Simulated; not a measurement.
**1T-SbSeBr monolayer in a perpendicular field**

What dipole does a perpendicular field induce in the 1T-SbSeBr monolayer, and does the gap follow? A positive field points along +c.

Main program and level: unnamed code; plane-wave DFT, PBE-D3(BJ), built-in PAW (set soft_1); PAW set soft_1.

Most raw output is cut from this account.

### Step 1. The starting structure

The cell holds 3 atoms: 1 Br, 1 Sb and 1 Se. Its edges and angles: a = 4.120 Å, b = 4.120 Å, c = 36.807 Å, α = 90.0°, β = 90.0°, γ = 120.0°. Vacuum lies along c.

### Step 2. Relaxing the slab

The starting cell is a guess, so the in-plane lattice and the atoms are relaxed first, with the slab cut off from its images along the normal.

input.yaml reads:

```yaml
crystal:
  lattice:
    - [4.12, 0.0, 0.0]
    - [-2.06, 3.5680246636, 0.0]
    - [0.0, 0.0, 36.8069006322]
  atoms:
    - { symbol: Br, position: [0.6666666667, 0.3333333333, 0.4605114723] }
    - { symbol: Sb, position: [0.0, 0.0, 0.5016276578] }
    - { symbol: Se, position: [0.3333333333, 0.6666666667, 0.5394885277] }
  periodic: [true, true, false]
kpoints:
  mp_grid: { grid: [12, 12, 1] }
hamiltonian:
  xc: pbe
  dispersion: d3bj
  pseudopotentials: { kind: paw, paw: { folder: soft_1 } }
scf:
  occupations: { method: fermi_dirac, width: 0.05 }
  convergence: { dr2_threshold: 1.0e-09 }
relax:
  f_tol: 0.004
  max_steps: 90
  cell: {}
output:
  write_potential: true
  write_density: true
  volumetric_format: npy
```

On the command line:

```
> dft run input.yaml --threads 2 --pin off --max-ram 3072MiB --backend cpu --events-out ev --progress --plain --runs-dir out
```

It took 93 s on 2 threads of Intel Xeon Platinum 8375C at 2.90GHz (Ice Lake), shared host; peak memory 0.96 GiB; 3 min of CPU time.

Step by step:

| step | energy less that of the first step (eV) | largest force component (eV/Å) | volume (Å³) |
| --- | --- | --- | --- |
| 1 | 0.0000 | 1.7005 | 541.07 |
| 2 | -0.3041 | 0.3678 | 543.54 |
| 3 | -0.3140 | 0.2765 | 540.66 |
| 4 | -0.3428 | 0.0755 | 529.83 |
| 5 | -0.3525 | 0.0576 | 516.39 |
| 6 | -0.3533 | 0.0097 | 513.51 |
| 7 | -0.3533 | 0.0065 | 513.41 |
| 8 | -0.3533 | 0.0000 | 513.38 |
| 9* | -0.3530 | 0.0001 | 513.38 |

Relaxation steps marked * repeat the geometry before them on a plane-wave basis chosen anew for their cell, so energy and pressure can jump there.

Forces are held to the 6 operations that the run works with; a distortion that breaks them can't arise in this run.

| cell as run | before | after | change |
| --- | --- | --- | --- |
| a (Å) | 4.120 | 4.013 | -2.6 % |
| b (Å) | 4.120 | 4.013 | -2.6 % |

The atoms that moved most (Å, along periodic axes as changes of fractional coordinates times the final cell, across vacuum about the mean position):

| atom | dx | dy | dz | length |
| --- | --- | --- | --- | --- |
| Br1 | 0.000 | 0.000 | -0.312 | 0.312 |
| Se3 | 0.000 | 0.000 | 0.236 | 0.236 |
| Sb2 | 0.000 | 0.000 | 0.076 | 0.076 |

Final coordinates:

```xyz
3
Lattice="4.0132 0.0000 0.0000 -2.0066 3.4755 0.0000 0.0000 0.0000 36.8069" Properties=species:S:1:pos:R:3
Br    2.0066    1.1585   16.6376
Sb    0.0000    0.0000   18.5397
Se    0.0000    2.3170   20.0930
```

The lattice constant a goes from 4.120 to 4.013 Å.

### Step 3. Atoms held, field 0

A sawtooth potential applies the field, turning back in the middle of the vacuum. With the dipole correction the typed value is the field outside the slab. The induced dipole is small, so the SCF threshold is tight.

The cell differs from the one that the last finished run ended in (c 36.807 → 21.455 Å).

input.yaml reads:

```yaml
crystal:
  lattice:
    - [4.0131900465, 0.0, 0.0]
    - [-2.0065950232, 3.4755245304, 0.0]
    - [0.0, 0.0, 21.4554005073]
  atoms:
    - { symbol: Br, position: [0.6666666667, 0.3333333333, 0.4194748076] }
    - { symbol: Sb, position: [0.0, 0.0, 0.5081265959] }
    - { symbol: Se, position: [0.3333333333, 0.6666666667, 0.5805251924] }
kpoints:
  mp_grid: { grid: [12, 12, 1] }
  band_path:
    path: [[0, 0, 0], [0.5, 0, 0], [0.33333333, 0.33333333, 0], [0, 0, 0]]
    npoints: 16
hamiltonian:
  xc: pbe
  dispersion: d3bj
  pseudopotentials: { kind: paw, paw: { folder: soft_1 } }
scf:
  occupations: { method: fermi_dirac, width: 0.02585 }
  convergence: { dr2_threshold: 1.0e-10 }
efield:
  axis: 3
  dipole_correction: true
  ramp_position: 0.97
  ramp_width: 0.06
  amplitude: 0
output:
  dos: { projected: true, e_range: [-6, 5] }
  write_potential: true
  write_density: true
  volumetric_format: npy
  elf: true
```

It took 12 s on 2 threads; peak memory 0.75 GiB; 23 s of CPU time.

Numbers from this step:

```
gap on the k-mesh                  : 1.282 eV
dipole along the normal            : 0.03799 e·Å
gap along the path                 : 1.261 eV
smallest direct gap along the path : 1.731 eV
step between the vacuum levels     : -0.4928 eV
ionisation energy, upper face      : 5.640 eV
electron affinity, upper face      : 4.379 eV
ionisation energy, lower face      : 6.133 eV
gap, the smaller of path and mesh  : 1.261 eV
```

Running mean over a fixed 2.5 Å (it still follows the layers) of the planar mean; the ramp of the sawtooth is left out. The electron's electrostatic potential energy less the Fermi level by z:

| z (Å) | electron's electrostatic potential energy less the Fermi level (eV) |
| --- | --- |
| 3.0 | 5.48 |
| 3.5 | 5.48 |
| 4.0 | 5.48 |
| 4.5 | 5.48 |
| 5.0 | 5.48 |
| 5.5 | 5.48 |
| 6.0 | 5.46 |
| 6.5 | 5.38 |
| 7.0 | 5.00 |
| 7.5 | 3.53 |
| 8.0 | 1.31 |
| 8.5 | -0.394 |
| 9.0 | -1.80 |
| 9.5 | -3.83 |
| 10.0 | -5.15 |
| 10.5 | -5.22 |
| 11.0 | -5.21 |
| 11.5 | -5.11 |
| 12.0 | -3.90 |
| 12.5 | -1.65 |
| 13.0 | 0.498 |
| 13.5 | 2.17 |
| 14.0 | 3.43 |
| 14.5 | 4.48 |
| 15.0 | 4.87 |
| 15.5 | 4.96 |
| 16.0 | 4.98 |
| 16.5 | 4.99 |
| 17.0 | 4.99 |
| 17.5 | 4.99 |
| 18.0 | 4.99 |

The density of states has structure finer than the step of the table below, so its rows give means over 0.2 eV, whole bins alone (the curve runs from -6 to 2.6 eV). Peaks (eV: height): -5.01: 4.51, -2.66: 7.93, -2.47: 19.1, -2.17: 6.87, -1.12: 9.71, 2.19: 4.50, 2.41: 7.51.

Table of density of states by energy, zero at the Fermi level of the run, which the smearing sets inside the gap; means over each step:

| energy (eV) | density of states (states/eV a cell) |
| --- | --- |
| -5.4 | 0 |
| -5.2 | 1.55 |
| -5.0 | 2.69 |
| -4.8 | 1.58 |
| -4.6 | 1.92 |
| -4.4 | 2.06 |
| -4.2 | 2.14 |
| -4.0 | 2.96 |
| -3.8 | 3.48 |
| -3.6 | 3.34 |
| -3.4 | 2.29 |
| -3.2 | 1.86 |
| -3.0 | 1.68 |
| -2.8 | 1.68 |
| -2.6 | 4.75 |
| -2.4 | 6.76 |
| -2.2 | 5.73 |
| -2.0 | 2.35 |
| -1.8 | 0.460 |
| -1.6 | 0.671 |
| -1.4 | 1.39 |
| -1.2 | 3.18 |
| -1.0 | 2.52 |
| -0.8 | 2.26 |
| -0.6 | 0.466 |
| -0.4 | 0 |
| -0.2 | 0 |
| 0.0 | 0 |
| 0.2 | 0 |
| 0.4 | 0 |
| 0.6 | 0.0164 |
| 0.8 | 0.152 |
| 1.0 | 0.299 |
| 1.2 | 0.586 |
| 1.4 | 1.54 |
| 1.6 | 2.75 |
| 1.8 | 2.44 |
| 2.0 | 2.67 |
| 2.2 | 2.95 |
| 2.4 | 4.57 |

Projected DOS per atom over height of the atomic layer and energy from the Fermi level. Layers: Br Sb Se from below.

Values in states/eV, 22 rows by 3 columns, each cell a mean:
```
0.49 2.59 1.28
0.36 1.81 0.78
0.34 1.57 0.57
0.11 0.57 0.16
0.03 0.14 0.03
0.00 0.00 0.00
0.00 0.00 0.00
0.00 0.00 0.00
0.42 0.30 0.68
0.95 0.55 1.07
0.37 0.22 0.48
0.62 0.06 0.67
3.25 0.20 2.65
2.03 0.24 1.39
0.88 0.39 0.44
1.17 0.73 0.72
1.48 0.99 0.85
0.79 0.75 0.60
0.60 0.67 0.53
0.72 0.95 0.70
0.06 0.08 0.05
0.00 0.00 0.00
```
Columns: height of the atomic layer (Å) from 9 to 12.5 (not evenly spaced); rows upwards: energy from the Fermi level (eV) from -5.96 to 2.59.

Electronic bands along the path, in eV, zero at the Fermi level of the run, which the smearing sets inside the gap:

| point | band 16 | band 17 | band 18 | band 19 | band 20 | band 21 | band 22 | band 23 |
| --- | --- | --- | --- | --- | --- | --- | --- | --- |
| Γ | -2.33 | -1.83 | -1.83 | -1.13 | 0.61 | 1.74 | 1.74 | 4.54 |
| halfway | -3.08 | -2.48 | -1.95 | -0.94 | 1.35 | 2.38 | 2.63 | 5.01 |
| M | -3.59 | -2.47 | -2.14 | -1.66 | 1.50 | 2.67 | 2.78 | 4.56 |
| halfway | -3.88 | -2.54 | -2.39 | -1.24 | 2.22 | 2.35 | 2.97 | 5.21 |
| K | -4.40 | -2.63 | -2.40 | -1.13 | 2.20 | 2.66 | 3.30 | 6.70 |
| halfway | -3.08 | -2.50 | -2.24 | -0.78 | 1.85 | 2.17 | 2.71 | 5.26 |
| Γ | -2.33 | -1.83 | -1.83 | -1.13 | 0.61 | 1.74 | 1.74 | 4.54 |

Electrostatic potential energy in the ca plane at fractional y = 0.000, with atoms of Sb within 0.2 Å of it. With pseudopotentials it is smooth inside the atoms' cores, unlike the true potential.

Values in eV, 6 rows by 16 columns, each cell a mean:
```
  4   4   4   4   3   1 -19 -35 -12   2   3   3   3   3   3   3
  4   4   4   4   3   1  -4 -13  -3   1   3   3   3   3   3   3
  4   4   4   4   2  -1   0   0  -2   0   3   3   3   3   3   3
  4   4   4   4   2   0   0  -1  -2   0   3   3   3   3   3   3
  4   4   4   4   3   2  -8 -22  -5   2   3   3   3   3   3   3
  4   4   4   4   3   1 -22 -35 -14   2   3   3   3   3   3   3
```
Columns run along c (16.0 Å, from fractional 0.17 to 0.92 of the cell; values clipped at the 3rd and 97th percentile), rows up along a (4.0 Å). Atoms in or near the plane, at fractional coordinates: Sb at (0.51, 0.00).

Valence density in the ca plane at fractional y = 0.000, with atoms of Sb within 0.2 Å of it. It is the smooth field of the valence electrons, not physical close to the nuclei.

Ten steps, logarithmic in the rise over the least value, from '0' (0 e/Å³) to '9' (13 e/Å³), each cell a mean:
```
00000000000000000000013699742100000000000000
00000000000000000000012466531100000000000000
00000000000000000001111233221110000000000000
00000000000000000011111111122211000000000000
00000000000000000112221111112221000000000000
00000000000000000112221101112221000000000000
00000000000000000012211111112211000000000000
00000000000000000011111222221110000000000000
00000000000000000000112345321100000000000000
00000000000000000000013588632100000000000000
00000000000000000000013799842100000000000000
```
Columns run along c (16.0 Å, from fractional 0.09 to 0.84 of the cell), rows up along a (4.0 Å). Atoms in or near the plane, at fractional coordinates: Sb at (0.51, 0.00).

ELF in the ca plane at fractional y = 0.000, with atoms of Sb within 0.2 Å of it. It is the smooth field of the valence electrons, not physical close to the nuclei.

Ten even steps from '0' (0.00) to '9' (0.80), each cell a mean:
```
00000000000000000000145310243100000000000000
00000000000000000011135533443211000000000000
00000000000000001344323454444443210000000000
00000000000000013678753233456776421000000000
00000000000000025799974112468888642000000000
00000000000000125899984101468888742000000000
00000000000000024789863222467887531000000000
00000000000000012466533344455665310000000000
00000000000000000122224554444322100000000000
00000000000000000000135421343210000000000000
00000000000000000000145301143100000000000000
```
Columns run along c (16.0 Å, from fractional 0.09 to 0.84 of the cell), rows up along a (4.0 Å). Atoms in or near the plane, at fractional coordinates: Sb at (0.51, 0.00).

The gap is 1.26 eV, with the valence edge 5.64 eV and the conduction edge 4.38 eV under the upper vacuum level. Spin-orbit coupling, left out in this run, matters for the bands of elements this heavy.

### Step 4. Atoms held, field 0.1 V/Å

input.yaml, as its differences from that of step 3:

```diff
@@ -24,7 +24,6 @@
   dipole_correction: true
-  ramp_position: 0.97
-  ramp_width: 0.06
-  amplitude: 0
+  ramp_position: 0.9301
+  ramp_width: 0.1398
+  amplitude: 0.1
 output:
-  dos: { projected: true, e_range: [-6, 5] }
   write_potential: true
@@ -32,2 +31 @@
   volumetric_format: npy
-  elf: true
```

Wall time 11 s (2 threads); peak memory 0.65 GiB.

The dipole is 0.0792 e·Å, 0.0412 e·Å from its value without field, and the gap 1.258 eV.

### Step 5. Single point, field -0.1 V/Å

input.yaml, as its differences from that of step 4:

```diff
@@ -26,3 +26,3 @@
   ramp_width: 0.1398
-  amplitude: 0.1
+  amplitude: -0.1
 output:
```

The job ended after 11 s (2 threads; peak memory 0.65 GiB).

The dipole is -0.00328 e·Å, -0.0413 e·Å from its value without field, and the gap 1.265 eV.

### Step 6. Response, atoms held

This step: plane-wave DFT, PBE-D3(BJ), built-in PAW (set soft_1); response to a field along the normal, atoms held; PAW set soft_1.

The dipoles give the slope, and the difference of two potentials shows where the field is screened.

This step gave:

- equivalent conductor thickness p/(ε₀AE): 5.350 Å
- distance between the outer atoms: 3.455 Å

Table of dipole of the cell by applied field:

| applied field (V/Å) | dipole of the cell (e·Å) |
| --- | --- |
| -0.1000 | -0.00328 |
| 0.0000 | 0.0380 |
| 0.1000 | 0.0792 |

Local field over the applied field, running mean. From the potentials at -0.1 and 0.1 V/Å; running mean over 2.5 Å. Local field over applied field against z:

| z (Å) | local field over applied field |
| --- | --- |
| 4.5 | 0.999 |
| 5.0 | 0.998 |
| 5.5 | 0.993 |
| 6.0 | 0.978 |
| 6.5 | 0.937 |
| 7.0 | 0.846 |
| 7.5 | 0.701 |
| 8.0 | 0.531 |
| 8.5 | 0.359 |
| 9.0 | 0.212 |
| 9.5 | 0.116 |
| 10.0 | 0.0697 |
| 10.5 | 0.0421 |
| 11.0 | 0.0323 |
| 11.5 | 0.0401 |
| 12.0 | 0.0756 |
| 12.5 | 0.169 |
| 13.0 | 0.324 |
| 13.5 | 0.501 |
| 14.0 | 0.675 |
| 14.5 | 0.824 |
| 15.0 | 0.922 |
| 15.5 | 0.970 |
| 16.0 | 0.989 |
| 16.5 | 0.996 |
| 17.0 | 0.999 |

Electrons, planar mean, per unit field. The induced electron density by z:

| z (Å) | induced electron density (e/Å³ per V/Å) |
| --- | --- |
| 4.5 | 2.3e-6 |
| 5.0 | 8.1e-6 |
| 5.5 | 2.8e-5 |
| 6.0 | 9.4e-5 |
| 6.5 | 2.9e-4 |
| 7.0 | 8.4e-4 |
| 7.5 | 0.00208 |
| 8.0 | 0.00349 |
| 8.5 | 0.00236 |
| 9.0 | 8.6e-4 |
| 9.5 | 4.5e-4 |
| 10.0 | -1.6e-4 |
| 10.5 | -9.1e-6 |
| 11.0 | 7.1e-4 |
| 11.5 | 1.9e-4 |
| 12.0 | -7.6e-4 |
| 12.5 | -0.00108 |
| 13.0 | -0.00224 |
| 13.5 | -0.00338 |
| 14.0 | -0.00221 |
| 14.5 | -9.9e-4 |
| 15.0 | -3.9e-4 |
| 15.5 | -1.4e-4 |
| 16.0 | -4.8e-5 |
| 16.5 | -1.6e-5 |
| 17.0 | -4.9e-6 |

The smaller of the gaps on the path and on the k-mesh, counted as 0 under 0.03 eV. Gap against applied field:

| applied field (V/Å) | gap (eV) |
| --- | --- |
| -0.1000 | 1.26 |
| 0.0000 | 1.26 |
| 0.1000 | 1.26 |

By hand: between -0.1 and 0.1 V/Å the dipole changes by 0.08248 e·Å, a slope of 0.4124 e·Å²/V. A perfect conductor of thickness t has p = ε₀AEt, so t = 180.95 × 0.4124 / 13.948 = 5.35 Å (e/ε₀ = 180.95 V·Å, A in Å²).

The induced dipole is that of a conductor 5.35 Å thick.

### Step 7. Results

```yaml
gap_without_field: 1.26 eV
ionisation_energy_upper_face: 5.64 eV
electron_affinity_upper_face: 4.38 eV
step_between_the_vacuum_levels: -0.493 eV
equivalent_conductor_thickness_atoms_held: 5.35 Å
```

In words: The induced dipole equals that of a perfect conductor 5.35 Å thick, while the outer atoms lie 3.46 Å apart; an out-of-plane ε follows only once a thickness t is chosen, by 1 − 1/ε = 5.35 Å / t. The two faces differ: the vacuum level above lies 0.49 eV lower than the one below. The gap stays within 0.01 eV of 1.26 eV over the fields run, up to 0.1 V/Å in size. Semilocal functionals give gaps that are too small, and excitons are not included. Spin-orbit coupling is left out, which matters for the bands of elements this heavy.

[Logs are printed without paths, hosts, clocks, repeated set-up lines and the standing remarks that a program may print on its own settings, such as how far it seeks lower states.]

[Hosts, paths, dates, database ids (printed as entryN), source tags and the programs' standing remarks are cut or masked in the printed files.]

[Maps of the electrostatic potential energy from the program leave out the sawtooth potential of an applied field or a dipole correction, so their vacuum need not be flat; planar profiles and work functions include it.]

[The density of states shown here was stored with 400 of the rows of the run's finer table, so its peaks can read low, often by over a quarter, or be missed, and its means over a window can be off by a tenth or more.]
